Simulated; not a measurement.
# CsPbCl3 (model cell, started as cubic perovskite with Pb in the octahedra), mode at Γ of 26.3i cm⁻¹, pattern of space group no. 38: energy from the parent against largest atomic shift, fitted and tested on a withheld row

System: CsPbCl3 (model cell, started as cubic perovskite with Pb in the octahedra), mode at Γ of 26.3i cm⁻¹, pattern of space group no. 38, 1 Cs, 1 Pb and 3 Cl in the cell. Cell as run: a = 5.626, b = 5.626, c = 5.626 Å, angles 90.0, 90.0, 90.0°, 5 atoms. From the study “CsPbCl3 (model cell, started as cubic perovskite with Pb in the octahedra): following an unstable mode”.

Method: DFT PBEsol, scalar-relativistic, plane waves, PAW. Settings shared by all rows: cutoff 420 eV, 4×4×4 k-mesh. How so shallow a well moves with the k mesh was not tested. Of the 5 patterns followed to their end from this parent, this one ends 0.106 meV/atom above the lowest, P4mm. Another end point lies within 1 meV/atom; how such a difference moves with mesh and cutoff was not tested. Each path keeps the symmetry of its pattern, so a lower phase may lie along a pattern not tried.

The table, with one value held back:

```
largest atomic shift (Å)  energy from the parent (meV/atom)
                       0                               0.00
                    0.04                              -0.06
                    0.08                                  ?
                    0.14                              -0.62
                    0.22                              -0.95
                    0.32                               0.42
                    0.45                              10.73
```

What energy from the parent should the row at largest atomic shift = 0.08 Å hold? Fit a suitable law to the other rows.

**Law.** Measured from the parent, where it is zero, the energy is expanded in even powers of the amplitude, as for a mode whose two signs are alike. In symbols, E = c2 u² + c4 u⁴ + c6 u⁶, with energy from the parent in meV/atom.

**Fit.** Least squares on 5 rows gives c2 = -39.3715, c4 = 392.305 and c6 = 315.011.

```
largest atomic shift (Å)  computed     fit  computed − fit
                    0.04     -0.06  -0.062           0.002
                    0.14     -0.62  -0.619          -0.001
                    0.22     -0.95  -0.951           0.001
                    0.32      0.42   0.420           0.000
                    0.45     10.73  10.730           0.000
```

The quadratic term is negative, so the parent is unstable along this mode; the fit's minimum lies at u = 0.218 Å, 0.951 meV/atom down.

**Prediction.** At largest atomic shift = 0.08 Å the law predicts -0.236 meV/atom. The computed value is -0.24 meV/atom, within one unit of its last digit of the prediction. The row lies between fitted rows, so this is an interpolation. The miss is of the size of the rounding of the printed values.

Measured cost of this study's runs, whether or not they are used above (PBEsol, CsPbCl3, 5 atoms, k-mesh 4×4×4, cutoff 420 eV), all on 8 threads of AMD EPYC 7R43 (Zen 3), shared host:

| run | q-mesh | runs | wall time |
| --- | --- | --- | --- |
| SCF | – | 22 | 1.8 to 7.3 s each |
| cell relaxation | – | 5 | 6.6 to 46 s each |
| DFPT phonons | 1×1×1 | 1 | 2 min |
| DFPT phonons and Raman tensors | – | 2 | 12 min each |

[Logs are printed without paths, hosts, clocks, repeated set-up lines and the standing remarks that a program may print on its own settings, such as how far it seeks lower states.]

[Hosts, paths, dates, database ids (printed as entryN), source tags and the programs' standing remarks are cut or masked in the printed files.]
